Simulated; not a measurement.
## Functionals, potentials and the resistivity of CoSi2 (Fm-3m)

Aim: compare λ and ρ(T) of CoSi2 (Fm-3m) across functionals, potentials and cells.

Program: an electronic-structure code. Level of theory: DFT PBE, scalar-relativistic, plane waves, PAW, in the first sound run; inputs show where later runs differ. Results are calculated unless marked as measured.

### 1. The starting structure

Symmetry: Fm-3m, No. 225, cubic system. Conventional cell: a = 5.356 Å, b = 5.356 Å, c = 5.356 Å, α = 90.00°, β = 90.00°, γ = 90.00°. Nearest to Co lie 8 Si at 2.32 Å. Si has 4 Co at 2.32 Å nearest. Farther neighbours are not listed.

### 2. Relaxing cell and atoms

The structure is brought to rest under this functional.

Input file input.yaml:

```yaml
crystal:
  lattice:
    - [0.0, 2.678, 2.678]
    - [2.678, 0.0, 2.678]
    - [2.678, 2.678, 0.0]
  atoms:
    - { symbol: Co, position: [0.0, 0.0, 0.0] }
    - { symbol: Si, position: [0.25, 0.25, 0.25] }
    - { symbol: Si, position: [0.75, 0.75, 0.75] }
kpoints:
  mp_grid: { grid: [10, 10, 10] }
hamiltonian:
  xc: pbe
scf:
  occupations: { method: gaussian, width: 0.1 }
output:
  forces: true
  stress: true
  eigenvalues: true
relax:
  adjacent_minimum: "off"
  f_tol: 0.005
  max_steps: 80
  cell: { stress_tol: 0.05 }
```

The run is started by

```bash
> dft run input.yaml --threads 4 --pin off --max-ram 16384MiB --backend cpu --events-out ev --progress --plain --runs-dir out
```

Numbers of over 12 decimals in the logs are rounded to 6 here.

The log of the run:

```text
[the first part of the log is left out]
  E_vxc        = -305.170593  (∫ρ·V_xc dr)
  E_paw        = -2541.393011  (= ΣΔE_a)
  E_vpaw       = -495.874918  (= ΣTr[D̂ρ^β])
  E_aug_tail   = 0.000158  (compensation charges beyond the density's cutoff)
  E_ewald      = -2316.908724
  E_smearing   = -0.003734  (= −TS)
  E_closure    = 0.000000  (closes the sum)
  Σ components = -6399.178637   (vs F -6399.178637, Δ=0.00e0)
--- Forces (eV/Å), atoms counted from 1 ---
  atom   1  Co    -0.00000000     0.00000000     0.00000000
  atom   2  Si    -0.00000000     0.00000000     0.00000000
  atom   3  Si     0.00000000    -0.00000000    -0.00000000
  max |Σ_I F_I| component: 1.85e-17 eV/Å
--- Stress (GPa, compression-positive) ---
        0.001884      -0.000000      -0.000000
       -0.000000       0.001884      -0.000000
        0.000000      -0.000000       0.001884
  P = ⅓ Tr σ = 0.0019 GPa (0.019 kbar)
--- Band table (eV; the first three rows and the last of 47) ---
  k-point 0: bands = ["-81.9037", "-45.2184", "-45.2184", "-45.2184", "-0.2721", "8.7737", "8.7737", "8.7737", "10.9500", "10.9500", "13.5886", "16.2747", "16.2747", "16.2747", "16.2764", "16.2764", "16.2764"]
  k-point 1: bands = ["-81.9037", "-45.2186", "-45.2184", "-45.2184", "-0.1203", "8.3996", "8.8275", "8.8275", "10.9054", "10.9054", "13.6571", "14.6646", "15.3797", "15.3797", "17.1696", "17.1696", "18.0740"]
  k-point 2: bands = ["-81.9037", "-45.2192", "-45.2185", "-45.2185", "0.3308", "7.4431", "8.9690", "8.9690", "10.8232", "10.8232", "12.5875", "14.4936", "14.4936", "14.8088", "17.0096", "17.0096", "17.6874"]
  k-point 46: bands = ["-81.9036", "-45.2202", "-45.2198", "-45.2192", "4.4094", "5.1196", "6.4103", "7.3276", "10.3204", "10.7154", "10.9050", "11.3994", "12.1199", "15.7097", "17.4096", "17.8740", "20.4109"]
--- Relaxed structure (3 steps of the walk, 3 accepted, 1 SCFs on fresh bases) ---
  F+E_penalty+E_count = -6399.17863672 eV   max|allowed force component| = 1.511e-16 eV/Å   (the final SCF, on the basis selected at the relaxed cell)
  cell:  # Å, volume = 38.4901 Å³
    - [0, 2.679824, 2.679824]
    - [2.679824, 0, 2.679824]
    - [2.679824, 2.679824, 0]
  atoms:
    - { symbol: Co, position: [0, 0, 0] }
    - { symbol: Si, position: [0.25, 0.25, 0.25] }
    - { symbol: Si, position: [0.750000, 0.750000, 0.750000] }
```

Run time: 2.1 s. Hardware: 4 threads of Arm Neoverse V2, shared host; peak memory 0.35 GiB; 7.3 s of CPU time.

This run has no spin polarisation, although Co can carry a moment.

Little changed from the start: no atom moved by 0.005 Å and no cell edge by 0.1 %.

Numbers from this step:

| Item | Value |
| --- | --- |
| pressure | 0.001884 GPa |
| volume per atom | 12.83 Å³ |
| metallic on mesh | yes |
| gap on the k-mesh | 0 eV |

The largest force is now zero by symmetry and the largest stress component 0.0019 GPa.

### 3. Tight relaxation (LDA, PAW)

The cell is relaxed at this level, with tight thresholds.

This step: DFT LDA, scalar-relativistic, plane waves, PAW.

Input file input.yaml:

```yaml
crystal:
  lattice:
    - [0.0, 2.6798236004, 2.6798236004]
    - [2.6798236004, 0.0, 2.6798236004]
    - [2.6798236004, 2.6798236004, 0.0]
  atoms:
    - { symbol: Co, position: [0.0, 0.0, 0.0] }
    - { symbol: Si, position: [0.25, 0.25, 0.25] }
    - { symbol: Si, position: [0.75, 0.75, 0.75] }
kpoints:
  mp_grid: { grid: [10, 10, 10] }
hamiltonian:
  xc: lda
scf:
  occupations: { method: methfessel_paxton, width: 0.2 }
output:
  forces: true
  stress: true
  eigenvalues: true
relax:
  adjacent_minimum: "off"
  f_tol: 0.001
  max_steps: 60
  cell: { stress_tol: 0.01 }
```

The log of the run:

```text
[the first part of the log is left out]
  E_paw        = -2426.739816  (= ΣΔE_a)
  E_vpaw       = -499.443062  (= ΣTr[D̂ρ^β])
  E_aug_tail   = 0.000011  (compensation charges beyond the density's cutoff)
  E_ewald      = -2354.706854
  E_core_change = 0.586912  (= ΣΔE_core)
  E_smearing   = 0.002568  (= −TS)
  E_closure    = -0.000000  (closes the sum)
  Σ components = -6281.922126   (vs F -6281.922126, Δ=0.00e0)
[...]
--- Stress (GPa, compression-positive) ---
        0.001492       0.000000      -0.000000
       -0.000000       0.001492      -0.000000
       -0.000000       0.000000       0.001492
  P = ⅓ Tr σ = 0.0015 GPa (0.015 kbar)
--- Band table (eV; the first three rows and the last of 47) ---
[...]
--- Relaxed structure (6 steps of the walk, 6 accepted, 2 SCFs on fresh bases) ---
[...]
cell:  # Å, volume = 36.6661 Å³
    - [0, 2.636807, 2.636807]
    - [2.636807, 0, 2.636807]
    - [2.636807, 2.636807, 0]
  atoms:
    - { symbol: Co, position: [0, 0, 0] }
    - { symbol: Si, position: [0.250000, 0.250000, 0.250000] }
    - { symbol: Si, position: [0.750000, 0.750000, 0.750000] }
```

Elapsed: 4.5 s, on 4 threads; peak memory 0.35 GiB; 14 s of CPU time.

The steps of the relaxation:

```tsv
step	energy less that of the first step (eV)	largest force component (eV/Å)	pressure (GPa)	volume (Å³)
1	0.0000	0.0000	-8.87	38.49
2	-0.0445	0.0000	-3.82	37.40
3	-0.0537	0.0000	0.35	36.61
4	-0.0538	0.0000	-0.01	36.68
5	-0.0538	0.0000	0.00	36.68
6	-0.0528	0.0000	-0.05	36.68
7	-0.0528	0.0000	0.00	36.67
8	-0.0528	0.0000	0.00	36.67
```

The log counts 2 steps on a newly chosen plane-wave basis, not all of them marked here; energy and pressure can jump at such steps.

```tsv
conventional cell, symmetrised	before	after	change
a (Å)	5.360	5.274	-1.6 %
b (Å)	5.360	5.274	-1.6 %
c (Å)	5.360	5.274	-1.6 %
volume (Å³/atom)	12.83	12.22	-4.7 %
```

Final coordinates:

```
Co Si
1.0
     0.00000    2.63681    2.63681
     2.63681    0.00000    2.63681
     2.63681    2.63681    0.00000
Co Si
1 2
Cartesian
  0.0000 0.0000 0.0000
  1.3184 1.3184 1.3184
  3.9552 3.9552 3.9552
```

Numbers from this step:

```
pressure        : 0.001492 GPa
volume per atom : 12.22 Å³
```

The largest force is now zero by symmetry and the largest stress component 0.0015 GPa, small enough for phonons.

### 4. Resistivity: LDA at its own relaxed cell

The functional sets the lattice constant, the bands and the force constants.

Input file input.yaml:

```yaml
crystal:
  lattice:
    - [0.0, 2.6368066448, 2.6368066448]
    - [2.6368066448, 0.0, 2.6368066448]
    - [2.6368066448, 2.6368066448, 0.0]
  atoms:
    - { symbol: Co, position: [0.0, 0.0, 0.0] }
    - { symbol: Si, position: [0.25, 0.25, 0.25] }
    - { symbol: Si, position: [0.75, 0.75, 0.75] }
kpoints:
  mp_grid: { grid: [8, 8, 8] }
hamiltonian:
  xc: lda
scf:
  occupations: { method: methfessel_paxton, width: 0.2 }
output:
  eigenvalues: true
phonons:
  method: dfpt
  qmesh: [2, 2, 2]
  temperatures: { t_max: 1000, t_step: 50 }
  qpath:
    path:
      - [[0.0, 0.0, 0.0], [0.5, 0.0, 0.5], [0.625, 0.25, 0.625]]
      - [[0.375, 0.375, 0.75], [0.0, 0.0, 0.0], [0.5, 0.5, 0.5], [0.5, 0.25, 0.75], [0.5, 0.0, 0.5]]
    npoints: 10
  electrical_resistivity:
    mesh: [12, 12, 12]
    temperatures: [20.0, 50.0, 80.0, 100.0, 150.0, 200.0, 273.0, 300.0, 400.0, 500.0, 600.0, 800.0]
  superconductivity: { mesh: [12, 12, 12], eliashberg_equations: false }
```

The log of the run:

```text
[...]
Crystal: 3 atoms, lattice volume = 36.666 Å³
Basis set: ecut = 420 eV, 725 PW (Γ), exchange–correlation on 50×50×50 points (8 copies of the dense FFT grid, shifted against one another)
Bands: 17, of which v1, the nominal top of the filled ones, is band 13 counted from 1 (12 counted from 0)
Symmetry: 48 space group operations
k-points: 29 of 512
[...]
SCF iter   1: F=—  HF=-6281.924696 eV  |F-HF|=—  |Δ(HF+E_count)|=         —  Δρ=1.00e-2  dr2=1.83e-2  ethr=1.77e-3  ⟨swp⟩=5.0  Hψ=2458  notcnv=0
[...]
SCF iter  10: F=-6281.922388 eV  HF=-6281.922388 eV  |F-HF|=5.46e-12  |Δ(HF+E_count)|=  3.09e-11  S|Δr|=    0.00e0  Δρ=1.53e-7  dr2=4.45e-12  ethr=1.00e-12  ⟨swp⟩=6.8  Hψ=2204  notcnv=0
SCF 1 converged in 10 iterations: F = -6281.922388 eV  dr2 = 4.45e-12
[...]
phonons: the bands overlap, so this run is a metal and interpolates without the dipole-dipole term. If the crystal is really an insulator or semiconductor, its LO-TO splitting is missing
NSCF: frozen V_eff on 29 k-points
[...]
DFPT response loops at q = (0, 0, 0) (fractional): preconditioner auto → Kerker (q_TF=auto, 2.560 Å⁻¹) (partly filled bands, converged f_vac=0.000); β = 1.00, the filter's whole step (`scf.mixing.beta` (0.50) is not read by the response loops under this deck's `scf.mixing.preconditioner`; to damp them name `kerker` or `kerker_dos`, under which they read `scf.mixing.beta`, and type it under 1.00, their step now; both keys bind the ground state too); Broyden in place of MSR1
[...]
SCF iter   1: F=—  HF=-6281.924696 eV  |F-HF|=—  |Δ(HF+E_count)|=         —  Δρ=1.00e-2  dr2=1.83e-2  ethr=1.77e-3  ⟨swp⟩=5.0  Hψ=2458  notcnv=0
[...]
SCF iter  10: F=-6281.922388 eV  HF=-6281.922388 eV  |F-HF|=7.28e-12  |Δ(HF+E_count)|=  3.46e-11  S|Δr|=    0.00e0  Δρ=1.54e-7  dr2=4.52e-12  ethr=1.00e-12  ⟨swp⟩=3.0  Hψ=1166  notcnv=0
SCF 2 converged in 10 iterations: F = -6281.922388 eV  dr2 = 4.52e-12
[...]
SCF converged after 10 iterations
Stability not checked: this state was not tested for a lower state beside it, because cold or Methfessel-Paxton smearing, or corrected tetrahedra, fill the levels in a way that the test cannot read (fill_not_monotonic; see scf.lower_state_search)
Free energy (F): -6281.922388 eV
[...]
Internal energy: -6281.922604 eV  (E = F + TS)
E sigma→0 (E₀):  -6281.922442 eV
Entropy (-TS):   0.000216 eV (0.072 meV/atom)
Fermi energy:    13.351354 eV
[...]
--- Band table (eV; the first three rows and the last of 29) ---
  k-point 0: bands = [... 9 lower, 11.3231, 14.4919, 16.8446, 16.8446, 16.8446, 17.0070, 17.0070, 17.0070]
  k-point 1: bands = [... 9 lower, 11.2542, 14.1676, 15.2860, 15.7776, 15.7776, 18.0086, 18.0086, 18.7360]
  k-point 2: bands = [... 9 lower, 11.1759, 12.4517, 14.6250, 14.6250, 15.8943, 17.4738, 17.4738, 18.1591]
  k-point 28: bands = [... 9 lower, 10.9307, 11.2623, 11.8189, 12.6663, 17.2179, 17.2179, 19.2433, 20.1535]
--- Phonons (Γ-DFPT): 2 representative perturbations + reference (Σ response iterations 8) ---
  ASR residual: 9.926e-5 → 0.000e0 eV/Å²; symmetrization residual: 8.108e-9 eV/Å²
  ASR residual per site (eV/Å²): 9.93e-5 6.77e-6 6.77e-6
  Γ frequencies (cm⁻¹): 0.00 0.00 0.00 331.26 331.26 331.26 346.36 346.36 346.36
--- Phonons (arbitrary-q DFPT): 3 irreducible q on the 2×2×2 mesh ---
  q = [0.0000, 0.0000, 0.0000] (star 1, of the zone-centre solve; hermiticity 1.28e-9, symmetrization 2.15e-13): -0.00 0.00 0.00 331.26 331.26 331.26 346.36 346.36 346.36
  q = [0.0000, 0.0000, -0.5000] (star 4, 2 solved perturbations on 150 of 512 k-point pairs; hermiticity 4.49e-9, symmetrization 2.53e-13): 123.03 123.03 313.68 326.79 326.79 354.85 370.30 370.30 372.77
  q = [0.0000, -0.5000, -0.5000] (star 3, 4 solved perturbations in 308 linear systems a pass and spin channel, the states on 95 of 512 k-point pairs; hermiticity 2.39e-8, symmetrization 7.15e-13): 193.62 193.62 268.81 278.68 278.68 295.74 377.09 395.91 395.91
  sum rule: each row above includes the acoustic sum rule's correction from the zone centre's row sums; it moved no ω² by more than (0.68 cm⁻¹)²
  mesh force constants: q→R imaginary residual 2.27e-17; ASR residual 9.926e-5 → 0.000e0 eV/Å²; symmetrization residual 8.882e-15 eV/Å²
  interpolated dispersion: 62 rows × 9 modes
  density of states and harmonic sums: on the 20×20×20 q-mesh, interpolated from the force constants of a 2×2×2 supercell (no non-analytic term)
  largest difference from the sums on the solved wave vectors: F 5.62e-2 eV, S 8.85e-5 and C_V 3.23e-5 eV/K
  zero-point energy: 0.163671 eV/cell   skipped modes (ω ≤ 0): 3   left out of the sums: 4.17e-5 of the cell's modes: C_V's classical limit lies that fraction below 3 k_B per atom; for a crystal, a wire or a layer, F and S can be off by more, and a phonons.interpolated_qmesh denser along its periods is the remedy for the sampling
--- Electrical resistivity: potentials and phonons of a 2×2×2 supercell ---
  scattering by harmonic phonons alone, with no dipole-dipole term; scattering by other electrons, impurities, surfaces and spin disorder is left out, and so is spin–orbit coupling
  the resistivity is that of a variational response, whose dependence on the energy is improved iteratively
  at the Fermi level of each mesh (of a tensor a third of its trace):
           mesh   spin    states/(eV spin)  plasma energy (eV)         λ      λ_tr    ħω_log (meV)
       12×12×12                     0.4947              6.4492    0.3653    0.3523          28.109
          6×6×6                     0.5040              6.2191    0.3577    0.3523          28.451
          3×3×3                     0.5717              6.2495    0.4206    0.4131          29.648
  resistivity on the deck's mesh, µΩ·cm:
     T (K)       trace/3  mesh converged            xx            yy            zz    lowest order   relaxation time
     20.00     1.8447e-3              no     1.8447e-3     1.8447e-3     1.8447e-3       4.0043e-3         6.1291e-3
     50.00     1.3208e-1              no     1.3208e-1     1.3208e-1     1.3208e-1       1.9398e-1         1.8875e-1
     80.00     6.1056e-1              no     6.1056e-1     6.1056e-1     6.1056e-1       7.8402e-1         7.2103e-1
    100.00      1.1273e0              no      1.1273e0      1.1273e0      1.1273e0        1.3625e0          1.2550e0
    150.00      2.8595e0              no      2.8595e0      2.8595e0      2.8595e0        3.1501e0          3.0139e0
    200.00      4.8242e0              no      4.8242e0      4.8242e0      4.8242e0        5.0908e0          5.0166e0
    273.00      7.6812e0              no      7.6812e0      7.6812e0      7.6812e0        7.9091e0          7.9436e0
    300.00      8.7114e0              no      8.7114e0      8.7114e0      8.7114e0        8.9334e0          9.0012e0
    400.00      1.2416e1              no      1.2416e1      1.2416e1      1.2416e1        1.2655e1          1.2809e1
    500.00      1.6005e1              no      1.6005e1      1.6005e1      1.6005e1        1.6304e1          1.6500e1
    600.00      1.9529e1              no      1.9529e1      1.9529e1      1.9529e1        1.9921e1          2.0124e1
    800.00      2.6478e1              no      2.6478e1      2.6478e1      2.6478e1        2.7160e1          2.7270e1
  mean free path at 20 K (of a tensor a third of its trace): 52224 nm by what each carries, 50359 by the Fermi surface alone
  Hall coefficient in a weak field at 20 K (a third of the trace): 2.253e-10 m³/C (how far it moves between the two finest meshes is not known); by each state's relaxation time: 1.704e-10 m³/C; by a constant relaxation time: 2.143e-10 m³/C
[...]
the resistivity times a path that all electrons share, by the Fermi surface of the deck's mesh alone (a third of the trace): 9.290e-16 Ω·m²
  not converged in the mesh (λ; the resistivity at 20 K by 10.65 %; the resistivity at 50 K by 2.65 %; the resistivity at 80 K by 3.98 %; the resistivity at 100 K by 4.34 %; the resistivity at 150 K by 5.12 %; the resistivity at 200 K by 5.64 %; the resistivity at 273 K by 6.01 %; the resistivity at 300 K by 6.08 %; the resistivity at 400 K by 6.17 %; the resistivity at 500 K by 6.14 %; the resistivity at 600 K by 6. [...]
  vibrations of 8 cells: unjudged by the run; compare a larger repeat
  the changes of the potential over all sites missed a rigid shift's by 0.00 % (the site terms' by 0.01 %)
  between the force constants' wavevectors the phonons are obtained by Fourier interpolation alone: along a vector of fewer than three repeats the shortest translation of the supercell is 7.458 Å, and under 7.500 Å the phonon self-energy is left out by default: enlarge phonons.supercell (under dfpt, phonons.qmesh)
--- Superconductivity: potentials and phonons of a 2×2×2 supercell ---
  pairing by harmonic phonons, in the closed forms alone; spin fluctuations are left out, and so is spin–orbit coupling
           mesh         λ    ħω_log (meV)  μ* declared at (meV)
       12×12×12    0.3653          28.109               33.879
          6×6×6    0.3577          28.451               34.019
          3×3×3    0.4206          29.648               34.658
  λ by the species' shares of the modes' patterns: Co 0.1425, Si 0.2228
  transition temperature on the deck's mesh (K), isotropic and anisotropic, restricted to the Fermi surface (FSR) and over the full bandwidth (FBW), and the last with the density of states resolved in a narrower window:
        μ*   McMillan   Allen–Dynes      iso. FSR      iso. FBW    aniso. FSR    aniso. FBW  narrow window
      0.08      1.337         1.358             -             -             -             -              -
      0.10      0.782         0.792             -             -             -             -              -
      0.12      0.405         0.410             -             -             -             -              -
      0.13      0.275         0.278             -             -             -             -              -
      0.14      0.177         0.179             -             -             -             -              -
      0.16      0.061         0.062             -             -             -             -              -
      0.20      0.002         0.002             -             -             -             -              -
  not judged without the Eliashberg equations: between neighbouring meshes, the two finest first, λ moves by 2.08 % and 17.59 %
  vibrations of 8 cells: unjudged by the run; compare a larger repeat
[...]
```

The job ended after 33 s (4 threads; peak memory 0.73 GiB).

The column dr2 measures how far the density is from self-consistency, as an energy; F and HF (Harris–Foulkes) agree once it is small.

This step gave:

```
zero point energy                                                              : 0.1637 eV/cell
share of imaginary modes in the plain interpolation between solved wavevectors : 0
highest frequency, solved or plainly interpolated                              : 402.6 cm⁻¹
Debye temperature (second moment)                                              : 569 K
resistivity at 300 K                                                           : 8.711 μΩ cm
coupling constant λ                                                            : 0.3653
density of states at the Fermi level                                           : 0.4947 states/eV a spin and cell
log mean phonon energy ħω_log                                                  : 28.11 meV
transport coupling constant λ_tr                                               : 0.3523, 0.3523, 0.3523 (xx, yy, zz)
Drude plasma energy                                                            : 6.449, 6.449, 6.449 eV (xx, yy, zz)
resistivity times mean free path                                               : 9.29, 9.29, 9.29 × 10⁻¹⁶ Ω m² (xx, yy, zz)
second-moment phonon energy ħω₂                                                : 33.88 meV
```

(Continued in part 2 of 5.)

[Logs are printed without paths, hosts, clocks, repeated set-up lines and the standing remarks that a program may print on its own settings, such as how far it seeks lower states.]

[Hosts, paths, dates, database ids (printed as entryN), source tags and the programs' standing remarks are cut or masked in the printed files.]
